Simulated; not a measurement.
## Simulated STM of Nb(100)-(2x1)-P, hollow site

What would an STM show on Nb(100)-(2x1)-P, hollow site at several biases?

Method: plane-wave DFT, PBE-D3(BJ), built-in PAW, in the first sound run; inputs show where later runs differ.

Most raw output is cut from this account.

### 1. The starting structure

The cell holds 11 atoms: 10 Nb and 1 P. Its edges and angles: a = 6.600 Å, b = 3.300 Å, c = 25.081 Å, α = 90.0°, β = 90.0°, γ = 90.0°. Vacuum lies along c.

### 2. Relaxation

The structure is relaxed first, because levels and dipoles at a surface follow the positions of the outer atoms.

input.yaml

```yaml
crystal:
  lattice:
    - [6.6, 0.0, 0.0]
    - [0.0, 3.3, 0.0]
    - [0.0, 0.0, 25.0808321985]
  atoms:
    - { symbol: Nb, position: [0.0, 0.0, 0.3389042251] }
    - { symbol: Nb, position: [0.5, 0.0, 0.3389042251] }
    - { symbol: Nb, position: [0.25, 0.5, 0.4046915158] }
    - { symbol: Nb, position: [0.75, 0.5, 0.4046915158] }
    - { symbol: Nb, position: [0.0, 0.0, 0.4704788065] }
    - { symbol: Nb, position: [0.5, 0.0, 0.4704788065] }
    - { symbol: Nb, position: [0.25, 0.5, 0.5362660973] }
    - { symbol: Nb, position: [0.75, 0.5, 0.5362660973] }
    - { symbol: Nb, position: [0.0, 0.0, 0.602053388] }
    - { symbol: Nb, position: [0.5, 0.0, 0.602053388] }
    - { symbol: P, position: [0.25, 0.5, 0.6610957749] }
kpoints:
  mp_grid: { grid: [4, 8, 1] }
hamiltonian:
  xc: pbe
  dispersion: d3bj
scf:
  occupations: { method: fermi_dirac, width: 0.1 }
  convergence: { dr2_threshold: 1.0e-08 }
efield:
  axis: 3
  dipole_correction: true
  ramp_position: 0.97
  ramp_width: 0.06
relax:
  f_tol: 0.015
  max_steps: 90
  constraints: [{ sites: [0, 1, 2, 3] }]
output:
  write_potential: true
  write_density: true
  volumetric_format: npy
```

Launch:

```sh
$ dft run input.yaml --threads 4 --pin off --max-ram 6144MiB --backend cpu --events-out ev --progress --plain --runs-dir out
```

Run time: 2.9 min. Hardware: 4 threads of Arm Neoverse N1, shared host; peak memory 1.5 GiB; 11 min of CPU time.

Step by step:

```tsv
step	energy less that of the first step (eV)	largest force component (eV/Å)
1	0.0000	2.9211
2	-0.5536	1.9384
3	-0.8172	0.6979
4	-0.9071	0.1271
5	-0.9113	0.0159
6	-0.9113	0.0052
```

Forces are held to the 4 operations that the run works with; a distortion that breaks them can't arise in this run.

The atoms that moved most (Å):

```tsv
atom	dx	dy	dz	length
P11	0.000	0.000	-0.594	0.594
Nb7	0.000	0.000	-0.086	0.086
Nb9	-0.001	0.000	-0.079	0.079
Nb10	0.001	0.000	-0.079	0.079
Nb5	-0.008	0.000	-0.028	0.029
Nb6	0.008	0.000	-0.028	0.029
Nb8	0.000	0.000	0.005	0.005
```

This step gave:

```yaml
energy_at_zero_smearing: -46280.7284 eV
work_function_upper_face: 4.430 eV
work_function_lower_face: 3.724 eV
dipole_along_the_normal: -0.08497 e·Å
step_between_the_vacuum_levels: 0.7060 eV
```

The relaxation took 6 steps and lowered the energy by 0.91 eV; the largest force on the free atoms ends at 0.0052 eV/Å.

The work function of the upper face is 4.43 eV.

### 3. Band densities for the images

This step: plane-wave DFT, PBE-D3(BJ), built-in PAW; Tersoff-Hamann images.

In the Tersoff-Hamann model the current follows the density of the states between the Fermi level and the bias, at the tip's place. That density is a faint tail, so the mesh is dense, empty bands are added and converged tightly, and narrow windows give the spectrum.

input.yaml

```yaml
crystal:
  lattice:
    - [6.6, 0.0, 0.0]
    - [0.0, 3.3, 0.0]
    - [0.0, 0.0, 25.0808321985]
  atoms:
    - { symbol: Nb, position: [0.0, 0.0, 0.3389042251] }
    - { symbol: Nb, position: [0.5, 0.0, 0.3389042251] }
    - { symbol: Nb, position: [0.25, 0.5, 0.4046915158] }
    - { symbol: Nb, position: [0.75, 0.5, 0.4046915158] }
    - { symbol: Nb, position: [-0.0012465113, 0.0, 0.4693652131] }
    - { symbol: Nb, position: [0.5012465113, 0.0, 0.4693652131] }
    - { symbol: Nb, position: [0.25, 0.5, 0.5328184949] }
    - { symbol: Nb, position: [0.75, 0.5, 0.5364837804] }
    - { symbol: Nb, position: [-0.0001819054, 0.0, 0.5989104252] }
    - { symbol: Nb, position: [0.5001819054, 0.0, 0.5989104252] }
    - { symbol: P, position: [0.25, 0.5, 0.6374032669] }
kpoints:
  mp_grid: { grid: [10, 18, 1] }
hamiltonian:
  xc: pbe
  dispersion: d3bj
scf:
  occupations: { method: fermi_dirac, width: 0.05 }
  convergence: { dr2_threshold: 1.0e-09 }
  n_extra_bands: 23
efield:
  axis: 3
  dipole_correction: true
  ramp_position: 0.97
  ramp_width: 0.06
output:
  band_densities:
    - { e_range: [-0.3, 0] }
    - { e_range: [-1.0, 0] }
    - { e_range: [-2.0, 0] }
    - { e_range: [0, 0.3] }
    - { e_range: [0, 1.0] }
    - { e_range: [0, 2.0] }
    - { e_range: [-2.0, -1.8] }
    - { e_range: [-1.8, -1.6] }
    - { e_range: [-1.6, -1.4] }
    - { e_range: [-1.4, -1.2] }
    - { e_range: [-1.2, -1.0] }
    - { e_range: [-1.0, -0.8] }
    - { e_range: [-0.8, -0.6] }
    - { e_range: [-0.6, -0.4] }
    - { e_range: [-0.4, -0.2] }
    - { e_range: [-0.2, 0.0] }
    - { e_range: [0.0, 0.2] }
    - { e_range: [0.2, 0.4] }
    - { e_range: [0.4, 0.6] }
    - { e_range: [0.6, 0.8] }
    - { e_range: [0.8, 1.0] }
    - { e_range: [1.0, 1.2] }
    - { e_range: [1.2, 1.4] }
    - { e_range: [1.4, 1.6] }
    - { e_range: [1.6, 1.8] }
    - { e_range: [1.8, 2.0] }
  band_residual_tolerance: 0.0001
  dos: { projected: true, e_range: [-5, 4] }
  write_potential: true
  write_density: true
  volumetric_format: npy
```

Elapsed: 4 min, on 4 threads; peak memory 3.4 GiB.

This step gave:

```
energy at zero smearing        : -46280.7258 eV
work function, upper face      : 4.449 eV
work function, lower face      : 3.741 eV
dipole along the normal        : -0.08523 e·Å
decay constant at -0.3 V       : 1.219 Å⁻¹
decay constant at -1 V         : 1.218 Å⁻¹
decay constant at -2 V         : 1.251 Å⁻¹
decay constant at +0.3 V       : 1.132 Å⁻¹
decay constant at +1 V         : 1.061 Å⁻¹
decay constant at +2 V         : 1.028 Å⁻¹
step between the vacuum levels : 0.7081 eV
```

Tip height over the top atom over a1 and a2. Constant current at the density 4.506e-07 e/Å^3, sample bias +0.3 V.

Values in Å, 12 rows by 16 columns, each cell a mean:
```
4.51 4.55 4.58 4.60 4.60 4.59 4.57 4.53 4.49 4.43 4.39 4.36 4.36 4.38 4.43 4.47
4.51 4.55 4.58 4.60 4.60 4.59 4.57 4.53 4.49 4.43 4.38 4.35 4.35 4.38 4.42 4.47
4.51 4.55 4.59 4.60 4.61 4.60 4.57 4.53 4.49 4.43 4.38 4.35 4.35 4.37 4.42 4.47
4.51 4.56 4.59 4.61 4.61 4.60 4.58 4.53 4.49 4.42 4.38 4.34 4.34 4.37 4.42 4.47
4.51 4.56 4.59 4.61 4.61 4.60 4.58 4.53 4.49 4.42 4.37 4.34 4.34 4.36 4.42 4.47
4.51 4.56 4.59 4.61 4.62 4.60 4.58 4.53 4.49 4.42 4.37 4.34 4.33 4.36 4.41 4.47
4.51 4.56 4.59 4.61 4.62 4.60 4.58 4.53 4.49 4.42 4.37 4.34 4.33 4.36 4.41 4.47
4.51 4.56 4.59 4.61 4.61 4.60 4.58 4.53 4.49 4.42 4.37 4.34 4.34 4.36 4.42 4.47
4.51 4.55 4.59 4.61 4.61 4.60 4.58 4.53 4.49 4.43 4.38 4.35 4.34 4.37 4.42 4.47
4.51 4.55 4.58 4.60 4.60 4.59 4.57 4.53 4.49 4.43 4.38 4.35 4.35 4.37 4.42 4.47
4.51 4.55 4.58 4.60 4.60 4.59 4.57 4.53 4.49 4.43 4.39 4.36 4.35 4.38 4.43 4.47
4.51 4.55 4.58 4.60 4.60 4.59 4.57 4.53 4.49 4.43 4.39 4.36 4.36 4.38 4.43 4.47
```
Columns: a1 from 0 to 0.978; rows upwards: a2 from 0 to 0.958.

Tip height over the top atom over a1 and a2. Constant current at the density 5.087e-04 e/Å^3, sample bias +2 V.

Ten even steps from '_' (2.85 Å) to '@' (3.07 Å):
```
@@@@%%##**++++**##%%@@@@@@@@%%%%######%%%%@@@@
@@@@%%##**++++**##%%@@@@@@@@%%##########%%@@@@
@@@@%%##********##%%%%@@@@%%%%##******##%%%%@@
%%%%%%##********##%%%%%%%%%%##****++****##%%%%
%%%%%%####****######%%%%%%##**++++++++****##%%
##########################**++========++****##
**####################****++====------==++++**
****####%%%%%%%%####****++==----::::::--==++++
++****##%%%%%%%%####**++====--::......::--==++
==++**##%%%%%%%%##****++==--::..______..::--==
==++**##%%@@@@%%##**++==--::....______..::--==
==++**##%%@@@@%%##**++==--::..________....::--
==++**##%%@@@@%%##**++==--::....______..::--==
==++**##%%%%%%%%##****++==--::..______..::--==
++****##%%%%%%%%####**++====--::......::--==++
****####%%%%%%%%####****++==----::::::--==++++
**####################****++====------==++++**
##########################**++========++****##
%%%%%%####****######%%%%%%##**++++++++****##%%
%%%%%%##********##%%%%%%%%%%##****++****##%%%%
@@@@%%##********##%%%%@@@@%%%%##******##%%%%@@
@@@@%%##**++++**##%%@@@@@@@@%%##########%%@@@@
@@@@%%##**++++**##%%@@@@@@@@%%%%######%%%%@@@@
@@@@%%##**++++**##%%@@@@@@@@%%%%######%%@@@@@@
```
Columns: a1 from 0 to 0.978; rows upwards: a2 from 0 to 0.958.

Tip height over the top atom over a1 and a2. Constant current at the density 1.239e-04 e/Å^3, sample bias -2 V.

Ten even steps from '0' (2.88 Å) to '9' (3.19 Å):
```
11110000111110000000001
12211111122110000000011
22222222222211000000011
23333333333221000000012
33445555444321000000112
34556666554321100000123
45667777665432100000123
45678888765432100000123
46788998876532100001124
56789999876542100001134
56789999987542100001234
56789999987542100001234
56789999987542100001234
56789999876542100001134
46788998876532100001124
45678888765432100000123
45667777665432100000123
34556666554321100000123
33445555444321000000112
23333333333221000000012
22222222222211000000011
12211111122110000000011
11110000111110000000001
11110000111110000000001
```
Columns: a1 from 0 to 0.978; rows upwards: a2 from 0 to 0.958.

Tip height over the top atom over a1 and a2. Constant current at the density 2.907e-06 e/Å^3, sample bias -2 V.

Values in Å, 12 rows by 16 columns, each cell a mean:
```
4.48 4.48 4.46 4.45 4.45 4.45 4.47 4.48 4.49 4.49 4.48 4.48 4.48 4.48 4.48 4.49
4.49 4.49 4.48 4.47 4.47 4.47 4.48 4.49 4.49 4.49 4.48 4.48 4.48 4.48 4.49 4.49
4.51 4.51 4.50 4.50 4.49 4.50 4.50 4.51 4.50 4.50 4.49 4.48 4.48 4.48 4.49 4.50
4.52 4.52 4.52 4.52 4.52 4.52 4.52 4.52 4.51 4.50 4.49 4.48 4.48 4.49 4.50 4.51
4.53 4.54 4.54 4.54 4.54 4.54 4.54 4.53 4.52 4.51 4.49 4.48 4.48 4.49 4.50 4.52
4.53 4.54 4.55 4.55 4.55 4.55 4.55 4.54 4.53 4.51 4.49 4.48 4.48 4.49 4.51 4.52
4.53 4.54 4.55 4.55 4.55 4.55 4.54 4.54 4.53 4.51 4.49 4.48 4.48 4.49 4.51 4.52
4.52 4.53 4.53 4.53 4.53 4.53 4.53 4.53 4.52 4.50 4.49 4.48 4.48 4.49 4.50 4.52
4.51 4.52 4.51 4.51 4.51 4.51 4.51 4.51 4.51 4.50 4.49 4.48 4.48 4.49 4.50 4.51
4.50 4.50 4.49 4.48 4.48 4.49 4.49 4.50 4.50 4.49 4.48 4.48 4.48 4.48 4.49 4.50
4.49 4.48 4.47 4.46 4.46 4.46 4.47 4.49 4.49 4.49 4.48 4.48 4.48 4.48 4.49 4.49
4.48 4.47 4.46 4.45 4.44 4.45 4.46 4.48 4.49 4.48 4.48 4.48 4.48 4.48 4.48 4.49
```
Columns: a1 from 0 to 0.978; rows upwards: a2 from 0 to 0.958.

Density over a1 and a2. Constant height 4.5 Å over the top atom, sample bias -0.3 V.

Ten even steps from '_' (3.28 × 1e-7 e/Å³) to '@' (5.33 × 1e-7 e/Å³):
```
========----------========----::......::--====
==++====--------==========----::......::--====
++++++======--====++++++==--::::......::--====
++++++++========++++++++==--::........::--====
++++**++++++++++++**++++==--::........::::====
++********************++==--::....__....::--++
++**################**++==--::..______..::--++
++**####%%%%%%%%%%####**==--::..______..::--++
++####%%%%%%%%%%%%%%##**==--::..______..::--++
**##%%%%@@@@@@@@@@%%##**++--::..______..::--++
**##%%@@@@@@@@@@@@%%##**++--::________..::--++
**##%%@@@@@@@@@@@@%%##**++--::________..::--++
**##%%@@@@@@@@@@@@%%##**++--::________..::--++
**##%%%%@@@@@@@@@@%%##**++--::..______..::--++
++####%%%%%%%%%%%%%%##**==--::..______..::--++
++**####%%%%%%%%%%####**==--::..______..::--++
++**################**++==--::..______..::--++
++********************++==--::....__....::--++
++++**++++++++++++**++++==--::........::::====
++++++++========++++++++==--::........::--====
++++++======--====++++++==--::::......::--====
==++====--------==========----::......::--====
========----------========----::......::--====
======----::::----========----::......::--====
```
Columns: a1 from 0 to 0.978; rows upwards: a2 from 0 to 0.958.

The local density of states 4 A over the top atom by energy, zero at the Fermi level; values in e/(Å³ eV):

```tsv
energy (eV)	mean over the cell	over P (atom 11)	over Nb (atom 9)
-1.90	2.5e-6	5.9e-6	1.6e-6
-1.70	3.0e-6	5.5e-6	2.1e-6
-1.50	2.7e-6	4.2e-6	2.2e-6
-1.30	3.0e-6	4.7e-6	2.5e-6
-1.10	6.1e-6	7.3e-6	5.6e-6
-0.90	6.5e-6	8.0e-6	6.1e-6
-0.70	7.1e-6	8.5e-6	7.1e-6
-0.50	9.3e-6	7.3e-6	9.5e-6
-0.30	5.0e-6	6.1e-6	5.1e-6
-0.10	5.5e-6	7.6e-6	5.5e-6
0.10	4.5e-6	5.5e-6	4.5e-6
0.30	1.0e-5	1.2e-5	1.0e-5
0.50	3.2e-5	2.1e-5	3.3e-5
0.70	3.2e-5	3.2e-5	3.2e-5
0.90	1.1e-5	2.4e-5	8.9e-6
1.10	1.7e-5	2.2e-5	1.7e-5
1.30	3.5e-5	2.5e-5	3.9e-5
1.50	7.7e-5	7.5e-5	8.7e-5
1.70	5.2e-5	5.6e-5	5.8e-5
1.90	5.8e-5	4.7e-5	7.2e-5
```

States from 0 to 1 eV. The planar mean of the window's density by height over the top atom:

```tsv
height over the top atom (Å)	planar mean of the window's density (e/Å³)
1.50	0.00300
1.75	0.00183
2.00	0.00112
2.25	6.8e-4
2.50	4.1e-4
2.75	2.5e-4
3.00	1.5e-4
3.25	8.8e-5
3.50	5.2e-5
3.75	3.1e-5
4.00	1.8e-5
4.25	1.1e-5
4.50	6.2e-6
4.75	3.6e-6
5.00	2.1e-6
5.25	1.2e-6
5.50	7.2e-7
5.75	4.2e-7
6.00	2.5e-7
6.25	1.4e-7
6.50	8.4e-8
6.75	4.9e-8
7.00	2.9e-8
7.25	1.8e-8
```

Projected DOS per atom over height of the atomic layer and energy from the Fermi level. Layers: Nb2 Nb2 Nb2 Nb2 Nb2 P from below.

Values in states/eV, 22 rows by 6 columns, each cell a mean:
```
0.78 1.35 1.37 1.60 1.18 0.42
0.89 1.54 1.51 1.53 1.03 0.33
1.17 0.93 0.82 0.84 1.05 0.26
1.71 0.91 0.83 0.84 1.42 0.38
1.60 0.63 0.98 0.58 1.58 0.38
1.07 0.42 0.53 0.26 0.99 0.30
1.87 0.59 0.53 0.53 1.26 0.35
2.99 0.95 0.58 0.67 1.12 0.27
2.07 1.01 0.73 1.05 1.28 0.27
1.66 1.01 1.24 1.16 1.47 0.33
1.77 1.07 1.57 1.34 1.33 0.54
1.60 1.35 1.56 1.40 1.25 0.50
1.60 1.73 1.71 1.84 1.51 0.38
1.34 1.47 0.98 1.47 1.23 0.44
1.21 1.49 1.18 1.08 0.87 0.76
1.26 1.27 1.15 0.87 0.55 0.43
0.94 1.49 1.39 1.08 0.66 0.64
0.53 1.04 1.17 1.03 1.03 1.82
0.28 0.40 0.45 0.62 0.65 1.27
0.14 0.21 0.20 0.31 0.49 1.04
0.06 0.13 0.15 0.23 0.46 0.88
0.04 0.10 0.12 0.15 0.28 0.65
```
Columns: height of the atomic layer (Å) from 8.5 to 16.0 (not evenly spaced); rows upwards: energy from the Fermi level (eV) from -4.97 to 3.08.

Band density in the ca plane at fractional y = 0.500, with atoms of Nb and P within 0.2 Å of it.

Ten steps, logarithmic in the rise over the least value, from '0' (0.000 Å⁻³) to '9' (0.060 Å⁻³), each cell a mean:
```
55555555566666666556666543210000000000000000
45556665666666776677766543210000000000000000
44556788887666788887766532110000000000000000
44455799986666699996665432100000000000000000
44455699986665689985655432100000000000000000
44556798987666799997665432100000000000000000
45556776777666777777766542110000000000000000
55555655566666766566666543210000000000000000
55555544566666666556665543210000000000000000
55555544566666666665555444321000000000000000
55566665677666776676544555421000000000000000
45566788887666898886555566532100000000000000
44555799986556799986565456642100000000000000
44455699985555799985565356642100000000000000
44556799887666899986555566542100000000000000
55566776777666787776544565431000000000000000
55566554666666666666544554321000000000000000
55555544566666666655555543211000000000000000
```
Columns run along c (16.0 Å, from fractional 0.30 to 0.94 of the cell), rows up along a (6.6 Å). Atoms in or near the plane, at fractional coordinates: Nb at (0.40, 0.25), Nb at (0.40, 0.75), Nb at (0.53, 0.25), Nb at (0.54, 0.75), P at (0.64, 0.25).

Band density in the ca plane at fractional y = 0.500, with atoms of Nb and P within 0.2 Å of it.

Ten steps, logarithmic in the rise over the least value, from '0' (0.00 Å⁻³) to '9' (0.23 Å⁻³), each cell a mean:
```
55566655666666666667765543211000000000000000
45566665676666776677766543210000000000000000
45556788877666788887766543210000000000000000
45556799986655799997665543210000000000000000
45556799986655699986665543210000000000000000
45556799887666799997766543210000000000000000
45566676677666777787766543210000000000000000
55566655666666676677766543210000000000000000
55566655666666666666665543221000000000000000
55666655666666666666654554321000000000000000
55666665677666776676544565431000000000000000
55566788887667788886555676532100000000000000
45556799986666799985555467642100000000000000
45555699986666789985555356642100000000000000
45566799886666799986555566542100000000000000
55666676777666777776545666532100000000000000
55666655666666666666554555421000000000000000
55566655666666666666655444321000000000000000
```
Columns run along c (16.0 Å, from fractional 0.30 to 0.94 of the cell), rows up along a (6.6 Å). Atoms in or near the plane, at fractional coordinates: Nb at (0.40, 0.25), Nb at (0.40, 0.75), Nb at (0.53, 0.25), Nb at (0.54, 0.75), P at (0.64, 0.25).

(Continued in part 2 of 2.)

[Logs are printed without paths, hosts, clocks, repeated set-up lines and the standing remarks that a program may print on its own settings, such as how far it seeks lower states.]

[Hosts, paths, dates, database ids (printed as entryN), source tags and the programs' standing remarks are cut or masked in the printed files.]
